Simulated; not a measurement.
# H6PbCNCl3 (CH3NH3PbCl3): a band-gap study from PBEsol to G0W0 at the band limit, part 2 of 2

Wanted: the gap of H6PbCNCl3 (CH3NH3PbCl3) by functionals, hybrids and G0W0, carried to the basis limit, with what remains uncertain.

Density functionals, hybrids, G0W0, plane waves, PAW. Known limits of the many-body steps: not at the basis limit; no spin-orbit coupling.

So far. Step 4 (HSE06): The gap stands +0.83 eV against PBEsol. Step 5 (G0W0, 4×4×4 mesh, 185 empty bands, screening to 60 eV): The gap on the mesh goes from 2.44 eV to 3.66 eV, a correction of +1.22 eV. Between the two edge states, bare exchange in place of the xc potential would open the gap by 5.76 eV, and correlation takes back 4.54 eV.

The structure was built from a prototype and need not be the compound's stable phase.

## Step 6: G0W0, 4×4×4 mesh, 734 empty bands, screening to 150 eV

Level of this step: G0W0 on PBEsol, plane waves, PAW.

Another rung: the empty bands reach about as high as the screening cutoff, so the two stay in balance.

Contents of input.yaml:

```yaml
crystal:
  lattice:
    - [5.582027928, 0.0346817543, 0.0092765605]
    - [0.0346817543, 5.7106052944, -0.0110804417]
    - [0.0092765605, -0.0110804417, 5.5237935284]
  atoms:
    - { symbol: C, position: [0.8997534352, 0.9517575239, 0.999074878] }
    - { symbol: "N", position: [0.1380891441, 0.0603510891, 0.0010184688] }
    - { symbol: H, position: [0.9234559181, 0.7607875493, 0.9946526685] }
    - { symbol: H, position: [0.2371956657, 1.0138683877, 0.8468235856] }
    - { symbol: H, position: [0.8024549966, 0.0098064577, 0.8372042006] }
    - { symbol: H, position: [0.1304264579, 0.2421955577, 0.0044040272] }
    - { symbol: H, position: [0.801970655, 0.0041400868, 0.1637722649] }
    - { symbol: H, position: [0.2363759357, 1.0100344805, 0.1532891702] }
    - { symbol: Pb, position: [0.48373027, 0.4928763417, 0.4997650585] }
    - { symbol: Cl, position: [0.4179772021, 0.5440530184, -0.0003547467] }
    - { symbol: Cl, position: [0.437663249, -0.0126054413, 0.5008884755] }
    - { symbol: Cl, position: [-0.0196179633, 0.4218929459, 0.4991461978] }
kpoints:
  mp_grid: { grid: [4, 4, 4] }
hamiltonian:
  xc: pbesol
scf:
  occupations: { method: fixed }
gw:
  n_empty_bands: 734
  ecut_chi: 150.0
  qp_bands: [v4, c4]
  qp_kpoints: band_edges
  screening: { model: contour_deformation }
```

On the command line:

```bash
> dft run input.yaml --threads 3 --pin off --max-ram 92160MiB --backend cuda --events-out ev --progress --plain --runs-dir out --devices 1 --max-vram 13GiB  # rebuilt from the run's record
```

Numbers of over 12 decimals in the logs are rounded to 6 here.

Output:

```text
GPUs: using 1 of 1 available (devices: 1).
[...]
GPU FFT provider: cuFFT
GPU libraries: cuBLAS 13.8.2, cuFFT 12.4.0, cuSOLVER 12.3.4
Crystal: 12 atoms, lattice volume = 176.073 Å³
Basis set: ecut = 420 eV, 3445 PW (Γ)
Bands: 37, of which v1, the nominal top of the filled ones, is band 25 counted from 1 (24 counted from 0)
Symmetry: 1 space group operations
[...]
k-points: 36 of 64 (time reversal used)
[...]
GPU buffer pool allocated for 64000 grid points (all kernels)
[...]
SCF iter   1: F=—  HF=-15663.794337 eV  |F-HF|=—  |Δ(HF+E_count)|=         —  Δρ=4.29e-3  dr2=3.21e-2  ethr=1.77e-3  ⟨swp⟩=4.9  Hψ=5084  notcnv=0  defer=356
[...]
SCF iter   7: F=-15663.787546 eV  HF=-15663.787545 eV  |F-HF|=3.94e-8  |Δ(HF+E_count)|=   7.86e-7  Δρ=2.96e-6  dr2=2.64e-8  ethr=2.00e-10  ⟨swp⟩=13.0  Hψ=8048  notcnv=0
SCF 1 converged in 7 iterations: F = -15663.787546 eV  dr2 = 2.64e-8
[...]
G₀W₀ screening: q 1/36
[... further progress lines ...]
SCF converged after 7 iterations
Free energy (F): -15663.787546 eV
[...]
Internal energy: -15663.787546 eV  (E = F + TS)
E sigma→0 (E₀):  -15663.787546 eV
Fermi energy:    2.677895 eV
[...]
--- Band table (eV; the first three rows and the last of 36) ---
  k-point 0: bands = [... 21 lower, 0.5051, 0.5942, 0.8405, 0.9284, 6.8967, 7.8440, 8.1513, 8.3885, ... 8 higher]
  k-point 1: bands = [... 21 lower, 0.4666, 0.6093, 0.8639, 0.9862, 7.1088, 7.5112, 7.7696, 8.4704, ... 8 higher]
  k-point 2: bands = [... 21 lower, 0.5914, 0.7566, 0.8690, 1.4305, 6.1358, 7.6362, 8.2937, 8.3752, ... 8 higher]
  k-point 35: bands = [... 21 lower, 0.6285, 1.0367, 1.0616, 2.6779, 5.1195, 5.1541, 5.4233, 8.4100, ... 8 higher]
[...]
0    22      0.5051   -20.5352     3.0800   -16.1282  0.7418    -0.8687    -0.8220  root
     0    23      0.5942   -20.4736     3.0520   -16.1022  0.7408    -0.7720    -0.7252  root
     0    24      0.8405   -20.4144     3.1185   -15.9626  0.7371    -0.5424    -0.4929  root
     0    25      0.9284   -20.4617     3.1036   -16.0278  0.7372    -0.4515    -0.4019  root
     0    26      6.8967    -4.6751    -3.5878    -8.8468  0.8256     7.4854     7.4805  root
     0    27      7.8440    -6.5683    -3.8703   -11.0153  0.7896     8.4278     8.4207  root
     0    28      8.1513    -7.3439    -4.0570   -12.0559  0.7795     8.8170     8.8061  root
     0    29      8.3885    -6.2838    -3.9046   -10.8214  0.7911     9.0312     9.0215  root
     2    22      0.5914   -20.7555     3.0415   -16.3565  0.7470    -0.8125    -0.7661  root
     2    23      0.7566   -20.2872     3.0868   -15.8470  0.7407    -0.6468    -0.5968  root
     2    24      0.8690   -20.4088     3.1114   -15.9650  0.7371    -0.5134    -0.4633  root
     2    25      1.4305   -20.6404     1.9045   -17.7090  0.7604     0.3824     0.4036  root
     2    26      6.1358    -9.4702    -3.6279   -13.7420  0.7931     6.7868     6.7796  root
     2    27      7.6362    -8.1872    -4.0054   -12.8274  0.7750     8.2805     8.2711  root
     2    28      8.2937    -8.7375    -4.1983   -13.5983  0.7624     8.9701     8.9562  root
     2    29      8.3752    -4.8884    -3.7693    -9.3538  0.8162     9.0794     9.0712  root
     8    22      0.5017   -20.5347     2.9845   -16.2248  0.7457    -0.8686    -0.8237  root
     8    23      0.5689   -20.0374     3.0266   -15.6918  0.7394    -0.7992    -0.7500  root
     8    24      0.8527   -20.4511     3.0672   -16.0517  0.7399    -0.5276    -0.4795  root
     8    25      1.5381   -20.3235     1.8444   -17.4325  0.7629     0.4700     0.4915  root
     8    26      5.5166    -9.0057    -3.5089   -13.1161  0.7984     6.1238     6.1181  root
     8    27      6.9252    -9.0702    -3.8074   -13.5161  0.7835     7.5725     7.5636  root
     8    28      7.9148    -6.9644    -3.9394   -11.5845  0.7906     8.6058     8.5955  root
     8    29      8.4785    -6.3986    -4.0392   -11.2121  0.7952     9.2659     9.2528  root
[...]
35    22      0.6285   -20.6870     3.0327   -16.3139  0.7455    -0.7570    -0.7120  root
    35    23      1.0367   -20.7073     3.0518   -16.3268  0.7410    -0.3384    -0.2919  root
    35    24      1.0616   -20.7181     3.0525   -16.3298  0.7412    -0.3207    -0.2743  root
    35    25      2.6779   -19.6837     0.9018   -17.9410  0.7781     1.8266     1.8370  root
    35    26      5.1195    -8.4232    -3.4451   -12.4396  0.8043     5.6956     5.6909  root
    35    27      5.1541    -8.1026    -3.4432   -12.1201  0.8070     5.7332     5.7285  root
    35    28      5.4233    -8.5948    -3.4218   -12.5758  0.8042     5.9870     5.9824  root
    35    29      8.4100    -4.6337    -3.8315    -9.2502  0.8198     9.2047     9.1950  root
```

Run time: 2.9 min. Hardware: 1 × NVIDIA H100 80GB HBM3 (shared by 6 runs) with 3 threads of AMD EPYC 7R13 (Zen 3), shared host; peak memory 5.8 GiB.

This step gave:

```yaml
bands_summed: 759
rpa_eps_infinity_on_this_mesh_eigenvalues: 3.856, 3.981, 4.135
plane_waves_in_the_screening_matrix: 741
q_points_in_the_mesh: 64
g0w0_gap_on_the_mesh: 3.854 eV
k_of_the_valence_top: -0.5, -0.5, -0.5
k_of_the_conduction_bottom: -0.5, -0.5, -0.5
starting_gap_on_the_mesh: 2.442 eV
z_at_the_valence_top: 0.7781
z_at_the_conduction_bottom: 0.8043
least_direct_g0w0_gap_on_the_computed_points: 3.854 eV
```

Against the run with 4×4×4 mesh, 185 empty bands, screening to 60 eV, the gap moves by +0.19 eV.

Limits: finite bands, cutoff and mesh; no spin-orbit coupling. v1 is the top filled band, c1 the lowest empty one. The levels before and after the correction (eV, zero at the valence-band top of each column):

|  | conduction bottom | valence top |
| --- | --- | --- |
| Kohn-Sham | 2.44 | 0.00 |
| G0W0 | 3.85 | 0.00 |

|  | level | occupation | energy (eV) |
| --- | --- | --- | --- |
| Kohn-Sham | (-0.5 -0.5 -0.5) v4 | 2 | -2.049 |
| Kohn-Sham | (-0.5 -0.5 -0.5) v3 | 2 | -1.641 |
| Kohn-Sham | (-0.5 -0.5 -0.5) v2 | 2 | -1.616 |
| Kohn-Sham | (-0.5 -0.5 -0.5) v1 | 2 | 0.000 |
| Kohn-Sham | (-0.5 -0.5 -0.5) c1 | 0 | 2.442 |
| Kohn-Sham | (-0.5 -0.5 -0.5) c2 | 0 | 2.476 |
| Kohn-Sham | (-0.5 -0.5 -0.5) c3 | 0 | 2.745 |
| Kohn-Sham | (-0.5 -0.5 -0.5) c4 | 0 | 5.732 |
| G0W0 | (-0.5 -0.5 -0.5) v4 | 2 | -2.549 |
| G0W0 | (-0.5 -0.5 -0.5) v3 | 2 | -2.129 |
| G0W0 | (-0.5 -0.5 -0.5) v2 | 2 | -2.111 |
| G0W0 | (-0.5 -0.5 -0.5) v1 | 2 | 0.000 |
| G0W0 | (-0.5 -0.5 -0.5) c1 | 0 | 3.854 |
| G0W0 | (-0.5 -0.5 -0.5) c2 | 0 | 3.891 |
| G0W0 | (-0.5 -0.5 -0.5) c3 | 0 | 4.145 |
| G0W0 | (-0.5 -0.5 -0.5) c4 | 0 | 7.358 |

The parts of the quasiparticle energy at the two band edges (eV; QP = start + Σx + Σc − Vxc):

| run | edge | start | Σx | Σc | Vxc | Z | QP |
| --- | --- | --- | --- | --- | --- | --- | --- |
| 210 bands | valence top | 2.68 | -19.68 | 1.41 | -17.94 | 0.79 | 2.34 |
| 210 bands | conduction bottom | 5.12 | -8.42 | -3.13 | -12.44 | 0.81 | 6.01 |
| 759 bands | valence top | 2.68 | -19.68 | 0.90 | -17.94 | 0.78 | 1.84 |
| 759 bands | conduction bottom | 5.12 | -8.42 | -3.45 | -12.44 | 0.80 | 5.69 |

## Step 7: The ladder

Times are wall times on 1 × NVIDIA H100 80GB HBM3 (shared by 6 runs) with 3 threads of AMD EPYC 7R13 (Zen 3), shared host, good to a factor of about two. G0W0 rows are gaps on the mesh, lowered by the amount that the mesh misses the start's edges, a rough step that assumes the same correction there.

| level | gap (eV) | least direct gap (eV) | time |
| --- | --- | --- | --- |
| PBEsol | 2.42 | 2.44 | 4.8 s |
| PBEsol+SOC | 1.27 | 1.35 | 5.5 s |
| HSE06 | 3.25 | 3.27 | 42 s |
| G0W0@PBEsol (185 empty bands) | 3.65 | - | 54 s |
| G0W0@PBEsol (734 empty bands) | 3.84 | - | 2.9 min |

## Step 8: Adding up the best estimate

| term | eV | running total (eV) |
| --- | --- | --- |
| G0W0 on the mesh, top rung | 3.854 | 3.854 |
| to the limit, by a line in one over the bands through the two top rungs | +0.072 | 3.926 |
| band edges off the mesh | −0.017 | 3.909 |
| spin-orbit change, from PBEsol | −1.152 | 2.757 |

## Step 9: Results

| Quantity | Value |
| --- | --- |
| PBEsol gap | 2.42 eV, indirect (only 17 meV under the direct gap) |
| HSE06 | 3.25 eV |
| G0W0, top rung on the mesh | 3.85 eV |
| best estimate, G0W0@PBEsol with spin-orbit change | 2.76 eV |
| GW settings of the top rung | 4×4×4 mesh, 734 empty bands, screening to 150 eV |
| known limits | one-shot GW, static lattice; one k mesh, untested |

**Reading.** The best estimate for G0W0@PBEsol is 2.76 eV, indirect by PBEsol+SOC, against 1.27 eV at the start (both with spin-orbit coupling). The limit rests on the two highest rungs, unchecked by another pair. Among the functionals HSE06 comes nearest: −0.66 eV from the estimate without its spin-orbit term (3.91 eV). A spin-orbit term this large, taken from DFT and added afterwards, is rough: it also changes the screening and the orbitals that GW builds on. All runs took 4.7 min, 81 % of it in G0W0.

[Paths, hosts, dates, memory and timing lines, banners, echoed tables and standing remarks are left out of the program output.]

[Logs are printed without paths, hosts, clocks, repeated set-up lines and the standing remarks that a program may print on its own settings, such as how far it seeks lower states.]

[Runs of the session that timed out or met a known fault of the program may be left out.]

[Cells called generated may have been cut or substituted from an entry of the Crystallography Open Database or the Materials Project.]

[Hosts, paths, dates, database ids (printed as entryN), source tags and the programs' standing remarks are cut or masked in the printed files.]
